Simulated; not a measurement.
**Pb wire along [110], 3 atoms a period: bands by functional and under strain**

What gap, if any, does the Pb wire along [110], 3 atoms a period have, and how does it change with the functional and under strain?

Program: an electronic-structure code. Level of theory: DFT PBE, plane waves, PAW; relaxation of a wire's period, in the first sound run; inputs show where later runs differ. Results are calculated unless marked as measured.

This is a report of a sequence of runs, with most program output left out.

**1. Set-up**

The cell holds 3 atoms: 3 Pb. Cell: a = 9.315 Å, b = 10.357 Å, c = 3.557 Å, α = 90.0°, β = 90.0°, γ = 90.0°. Vacuum lies along a and b. The structure's axis is c.

**2. Relaxation of atoms and period**

Band widths follow the bond lengths, so the wire is relaxed first. The atoms and the third cell vector are free; the box across stays fixed as vacuum. A Fermi-Dirac smearing is set since the result may be a metal. The pressure printed is a third of the stress's trace over the whole box, vacuum included; only the stress along the axis is relaxed.

The input, input.yaml:

```yaml
crystal:
  lattice:
    - [9.315, 0.0, 0.0]
    - [0.0, 10.357, 0.0]
    - [0.0, 0.0, 3.5567471094]
  atoms:
    - { symbol: Pb, position: [0.365002684, 0.32828039, 0.0] }
    - { symbol: Pb, position: [0.634997316, 0.499987791, 0.5] }
    - { symbol: Pb, position: [0.365002684, 0.671695193, 0.0] }
kpoints:
  mp_grid: { grid: [1, 1, 23] }
scf:
  occupations: { method: fermi_dirac, width: 0.05 }
hamiltonian:
  xc: pbe
relax:
  cell: { fix: [a, b, alpha, beta, gamma] }
  max_steps: 60
```

Launch:

```
dft run input.yaml --threads 8 --pin off --max-ram 16384MiB --backend cpu --events-out ev --progress --plain --runs-dir out
```

Wall time 7.5 s (8 threads of Intel Xeon Platinum 8488C (Sapphire Rapids), shared host); peak memory 0.8 GiB.

The steps of the relaxation:

| step | energy less that of the first step (eV) | largest force component (eV/Å) | pressure (GPa) | volume (Å³) |
| --- | --- | --- | --- | --- |
| 1 | 0.0000 | 0.8918 | -1.73 | 343.14 |
| 2 | -0.4115 | 0.1585 | -0.78 | 326.75 |
| 3 | -0.5021 | 0.2898 | 0.08 | 310.00 |
| 4 | -0.5179 | 0.0810 | -0.09 | 307.94 |
| 5 | -0.5198 | 0.0111 | -0.10 | 305.35 |
| 6 | -0.5200 | 0.0031 | -0.12 | 306.38 |
| 7* | -0.5191 | 0.0031 | -0.13 | 306.38 |

Relaxation steps marked * repeat the geometry before them on a plane-wave basis chosen anew for their cell, so energy and pressure can jump there.

The run keeps the 4 symmetry operations that it works with, so distortions that break them were not tested.

| cell as run | before | after | change |
| --- | --- | --- | --- |
| c (Å) | 3.557 | 3.176 | -10.7 % |

The atoms that moved most (Å, along periodic axes as changes of fractional coordinates times the final cell, across vacuum about the mean position):

| atom | dx | dy | dz | length |
| --- | --- | --- | --- | --- |
| Pb3 | 0.014 | -0.158 | 0.000 | 0.159 |
| Pb1 | 0.014 | 0.158 | 0.000 | 0.159 |
| Pb2 | -0.028 | 0.000 | 0.000 | 0.028 |

Final coordinates:

```xyz
3
Lattice="9.3150 0.0000 0.0000 0.0000 10.3570 0.0000 0.0000 0.0000 3.1757" Properties=species:S:1:pos:R:3
Pb    3.4141    3.5580    0.0000
Pb    5.8868    5.1784    1.5879
Pb    3.4141    6.7987    0.0000
```

Numbers from this step:

```
energy at zero smearing    : -35718.0632 eV
cell length along the wire : 3.176 Å
```

The cell's length comes to 3.176 Å with spin left out.

**3. Bands of the perfect wire**

This step: DFT PBE, plane waves, PAW; channels and complex bands of a perfect wire.

At the relaxed period the Bloch states of the perfect wire are found at each energy: those that move forward count the open channels, and those that decay describe how a disturbance dies away inside the wire itself. An energy step of 0.035 eV is under the 0.039 eV that the program asks for its thermal average at 300 K.

The input, input.yaml:

```yaml
crystal:
  lattice:
    - [9.315, 0.0, 0.0]
    - [0.0, 10.357, 0.0]
    - [0.0, 0.0, 3.1757281837]
  atoms:
    - { symbol: Pb, position: [0.366514537, 0.343539998, 0.0] }
    - { symbol: Pb, position: [0.631973609, 0.499987791, 0.5] }
    - { symbol: Pb, position: [0.366514537, 0.656435585, 0.0] }
kpoints:
  mp_grid: { grid: [1, 1, 26] }
  band_path: { path: ["Γ", Z], npoints: 50 }
scf:
  occupations: { method: fermi_dirac, width: 0.05 }
hamiltonian:
  xc: pbe
output:
  transmission:
    e_range: [-2, 2]
    de: 0.035
    kmesh: [1, 1]
    reduced_basis: true
    leads: [[0, 0]]
  dos: { e_range: [-5, 4] }
  write_potential: true
  write_density: true
  volumetric_format: npy
  elf: true
```

Elapsed: 45 s, on 8 threads; peak memory 1.6 GiB.

This step gave:

```yaml
energy_at_zero_smearing: -35718.0630 eV
channels_at_the_energy_nearest_the_fermi_level_one_spin: 4
conductance_of_the_lead_as_this_run_defines_it: 3.854 G₀
band_gap: 0 eV
```

Open channels of the lead, one spin against energy, zero at the Fermi level:

| energy (eV) | open channels of the lead, one spin |
| --- | --- |
| -2.000 | 3 |
| -1.895 | 3 |
| -1.790 | 3 |
| -1.685 | 4 |
| -1.615 | 4 |
| -1.510 | 4 |
| -1.405 | 5 |
| -1.300 | 5 |
| -1.195 | 6 |
| -1.090 | 6 |
| -0.985 | 6 |
| -0.915 | 6 |
| -0.810 | 6 |
| -0.705 | 4 |
| -0.600 | 6 |
| -0.495 | 6 |
| -0.390 | 4 |
| -0.285 | 4 |
| -0.215 | 4 |
| -0.110 | 4 |
| -0.005 | 4 |
| 0.100 | 2 |
| 0.205 | 2 |
| 0.310 | 2 |
| 0.415 | 2 |
| 0.485 | 2 |
| 0.590 | 2 |
| 0.695 | 2 |
| 0.800 | 2 |
| 0.905 | 3 |
| 1.010 | 3 |
| 1.115 | 3 |
| 1.185 | 3 |
| 1.290 | 5 |
| 1.395 | 5 |
| 1.500 | 5 |
| 1.605 | 5 |
| 1.710 | 6 |
| 1.815 | 6 |
| 1.885 | 6 |

The slowest values at each energy, most degenerate partners merged, listed up to 1.5 1/Å. Im kz of the slowest decaying states against energy, zero at the Fermi level:

| energy (eV) | decay 1 (Å⁻¹) | decay 2 (Å⁻¹) | decay 3 (Å⁻¹) | decay 4 (Å⁻¹) |
| --- | --- | --- | --- | --- |
| -2.000 | 0.101 | 0.353 | 0.416 | 0.861 |
| -1.790 | 0.0500 | 0.282 | 0.356 | 0.840 |
| -1.615 | 0.204 | 0.296 | 0.821 | 0.897 |
| -1.405 | 0.198 | 0.798 | 0.875 | 0.938 |
| -1.195 | 0.774 | 0.852 | 0.916 | 1.07 |
| -0.985 | 0.748 | 0.827 | 0.893 | 1.04 |
| -0.810 | 0.726 | 0.805 | 0.874 | 1.02 |
| -0.600 | 0.697 | 0.778 | 0.849 | 0.996 |
| -0.390 | 0.0392 | 0.667 | 0.749 | 0.822 |
| -0.215 | 0.0607 | 0.640 | 0.724 | 0.799 |
| -0.005 | 0.0625 | 0.606 | 0.692 | 0.770 |
| 0.205 | 0.0434 | 0.0515 | 0.569 | 0.657 |
| 0.415 | 0.0559 | 0.0794 | 0.529 | 0.620 |
| 0.590 | 0.0527 | 0.0848 | 0.493 | 0.587 |
| 0.800 | 0.0290 | 0.0798 | 0.444 | 0.543 |
| 1.010 | 0.0615 | 0.107 | 0.389 | 0.494 |
| 1.185 | 0.0191 | 0.146 | 0.334 | 0.449 |
| 1.395 | 0.177 | 0.252 | 0.386 | 0.508 |
| 1.605 | 0.121 | 0.200 | 0.308 | 0.450 |
| 1.815 | 0.196 | 0.216 | 0.380 | 0.598 |

Electronic bands along the path, in eV, zero at the Fermi level:

| point | band 18 | band 19 | band 20 | band 21 | band 22 | band 23 | band 24 | band 25 |
| --- | --- | --- | --- | --- | --- | --- | --- | --- |
| Γ | -8.16 | -2.06 | -1.43 | -1.24 | 1.67 | 1.95 | 2.25 | 3.15 |
| halfway | -7.36 | -1.07 | -0.39 | -0.29 | 0.38 | 2.26 | 2.67 | 2.81 |
| Z | -5.89 | -2.41 | -2.20 | -1.73 | 0.84 | 2.37 | 2.39 | 2.45 |

Electrostatic potential energy in the cb plane at fractional x = 0.367, with atoms of Pb within 0.2 Å of it. With pseudopotentials it is smooth inside the atoms' cores, unlike the true potential.

Ten even steps from '0' (-42 eV) to '9' (4 eV), each cell a mean:
```
9999999999999999
9999999999999999
9999999999999999
9999999999999999
9999999999999999
6678899999998876
0012578999875210
3210158898851012
3210158898851012
0012578999875210
5667899999998766
8899999999999998
8888999999999888
2345789999987543
1100368898863001
4310158898851013
1100368898863001
2235789999987532
8888999999999888
9999999999999999
9999999999999999
9999999999999999
9999999999999999
9999999999999999
```
Columns run along c (3.2 Å; values clipped at the 3rd and 97th percentile), rows up along b (10.4 Å). Atoms in or near the plane, at fractional coordinates: Pb at (0.00, 0.34), Pb at (0.00, 0.66).

Valence density in the cb plane at fractional x = 0.367, with atoms of Pb within 0.2 Å of it. It is the smooth field of the valence electrons, not physical close to the nuclei.

Ten steps, logarithmic in the rise over the least value, from '0' (0.00 × 1e0 e/Å³) to '9' (9.33 × 1e0 e/Å³), each cell a mean:
```
0000000000000000
0000000000000000
0000000000000000
0000000000000000
1111100000001111
4333211111112333
7765432212234567
9987543222345789
9987543222345789
7765432212234567
4433221111122334
2222111111111222
2222211111112222
5554322111223455
8876532222235678
9987643222346789
8876543222345678
6554322111223455
2222111000111222
1100000000000001
0000000000000000
0000000000000000
0000000000000000
0000000000000000
```
Columns run along c (3.2 Å), rows up along b (10.4 Å). Atoms in or near the plane, at fractional coordinates: Pb at (0.00, 0.34), Pb at (0.00, 0.66).

ELF in the cb plane at fractional x = 0.367, with atoms of Pb within 0.2 Å of it. It is the smooth field of the valence electrons, not physical close to the nuclei.

Ten even steps from '0' (0.00) to '9' (0.48), each cell a mean:
```
0000000000000000
1111000000000111
4433211000112334
8776532212235677
9999865333568999
9999987545789999
5678887656788876
0015887666788510
0015876656678510
5567766555667765
6666655444556666
5555544444445555
6665554444455566
7777665545566777
2247876555678742
0014887666788410
1247887666788742
8888887656788888
9999986444689999
9998753222357899
6654321111123456
2222110000011222
1100000000000001
0000000000000000
```
Columns run along c (3.2 Å), rows up along b (10.4 Å). Atoms in or near the plane, at fractional coordinates: Pb at (0.00, 0.34), Pb at (0.00, 0.66).

By hand: the program gives 3.0951 × 10^14 S/m² over the cell's cross-section of 96.48 Å² = 9.648 × 10^-19 m², so one cell conducts 2.986 × 10^-4 S. Divided by G0 = 2e²/h = 7.748 × 10^-5 S this is 3.85 G0, a resistance of 3.35 kΩ.

At the computed energy nearest the Fermi level there are 4 channels a spin, and the thermal average gives 3.85 G₀.

**4. Levels at the same atoms, level LDA, cutoff 420 eV**

This step: DFT LDA, plane waves, PAW; bands of a perfect wire at the PBE geometry.

The atoms stay at the PBE geometry and the functional changes. At fixed atoms LDA and the gradient-corrected functionals usually give like bands; this run checks that. Against the first PBE run of this kind, the mesh along the wire has 19 points against 26.

input.yaml, the sections that differ from step 3:

```yaml
kpoints:
  mp_grid: { grid: [1, 1, 19] }
  band_path: { path: ["Γ", Z], npoints: 50 }
hamiltonian:
  xc: lda
# crystal, scf: as in step 3
# output: removed
```

The job ended after 2.5 s (8 threads; peak memory 0.82 GiB; 17 s of CPU time).

Numbers from this step:

- energy at zero smearing: -34805.2366 eV

The electronic bands at the labelled points (eV, zero at the Fermi level):

| point | band 18 | band 19 | band 20 | band 21 | band 22 | band 23 | band 24 | band 25 |
| --- | --- | --- | --- | --- | --- | --- | --- | --- |
| Γ | -8.28 | -2.10 | -1.46 | -1.27 | 1.61 | 1.91 | 2.19 | 3.25 |
| halfway | -7.49 | -1.10 | -0.42 | -0.32 | 0.31 | 2.18 | 2.61 | 2.73 |
| Z | -6.03 | -2.46 | -2.26 | -1.78 | 0.78 | 2.32 | 2.33 | 2.39 |

Bands cross the Fermi level, as under PBE at the relaxed period.

**5. Another level of theory, level PBEsol, cutoff 420 eV**

This step: DFT PBEsol, plane waves, PAW; bands of a perfect wire at the PBE geometry.

input.yaml, as its differences from that of step 4:

```diff
@@ -15,2 +15,2 @@
 hamiltonian:
-  xc: lda
+  xc: pbesol
```

Elapsed: 2.6 s, on 8 threads; peak memory 0.83 GiB.

Bands cross the Fermi level, as under PBE at the relaxed period.

**6. Another level of theory, level r2SCAN, cutoff 500 eV**

This step: DFT r2SCAN, plane waves, PAW; bands of a perfect wire at the PBE geometry.

The atoms stay at the PBE geometry and the functional changes. r2SCAN also reads the kinetic-energy density; it often gives larger moments and wider gaps than PBE, at a higher cost. Against the first PBE run of this kind, the cutoff is 500 eV against 420 and the mesh along the wire has 19 points against 26.

input.yaml, as its differences from that of step 5:

```diff
@@ -15,2 +15,2 @@
 hamiltonian:
-  xc: pbesol
+  xc: r2scan
```

Wall time 5.3 s (8 threads); peak memory 1.3 GiB.

The electronic bands at the labelled points (eV, zero at the Fermi level):

| point | band 18 | band 19 | band 20 | band 21 | band 22 | band 23 | band 24 | band 25 |
| --- | --- | --- | --- | --- | --- | --- | --- | --- |
| Γ | -8.54 | -2.24 | -1.58 | -1.36 | 1.77 | 2.14 | 2.46 | 3.46 |
| halfway | -7.68 | -1.19 | -0.48 | -0.36 | 0.39 | 2.40 | 2.87 | 3.02 |
| Z | -6.09 | -2.59 | -2.37 | -1.90 | 0.82 | 2.46 | 2.50 | 2.54 |

Bands cross the Fermi level, as under PBE at the relaxed period.

**7. With spin-orbit coupling**

This step: DFT PBE, plane waves, fully relativistic PAW; bands of a perfect wire with spin-orbit coupling.

Spin-orbit coupling mixes the spins and splits bands that cross or touch without it, so it can open or close channels. Fully relativistic datasets take the place of the scalar ones. Against the first PBE run of this kind, the mesh along the wire has 16 points against 26.

input.yaml, the sections that differ from step 6:

```yaml
kpoints:
  mp_grid: { grid: [1, 1, 16] }
  band_path: { path: ["Γ", Z], npoints: 50 }
hamiltonian:
  xc: pbe
  pseudopotentials: { kind: paw_fr }
magnetization:
  noncollinear: true
  spin_orbit: true
# crystal, scf: as in step 6
```

Elapsed: 14 s, on 8 threads; peak memory 2.4 GiB; 1.7 min of CPU time.

Numbers from this step:

```
energy at zero smearing : -35834.4850 eV
band gap                : 0.1424 eV
```

The electronic bands at the labelled points (eV, zero at the Fermi level):

| point | band 39 | band 40 | band 41 | band 42 | band 43 | band 44 | band 45 | band 46 |
| --- | --- | --- | --- | --- | --- | --- | --- | --- |
| Γ | -1.85 | -1.85 | -1.12 | -1.12 | 1.48 | 1.48 | 1.75 | 1.75 |
| halfway | -1.05 | -1.03 | -0.21 | -0.20 | 0.44 | 0.45 | 1.83 | 2.01 |
| Z | -2.44 | -2.44 | -2.05 | -2.05 | 0.75 | 0.75 | 1.84 | 1.84 |

The gap is 0.142 eV, where PBE at the relaxed period gave a metal, with no moment.

(Part 1 of 2 ends here.)

[Logs are printed without paths, hosts, clocks, repeated set-up lines and the standing remarks that a program may print on its own settings, such as how far it seeks lower states.]

[Hosts, paths, dates, database ids (printed as entryN), source tags and the programs' standing remarks are cut or masked in the printed files.]
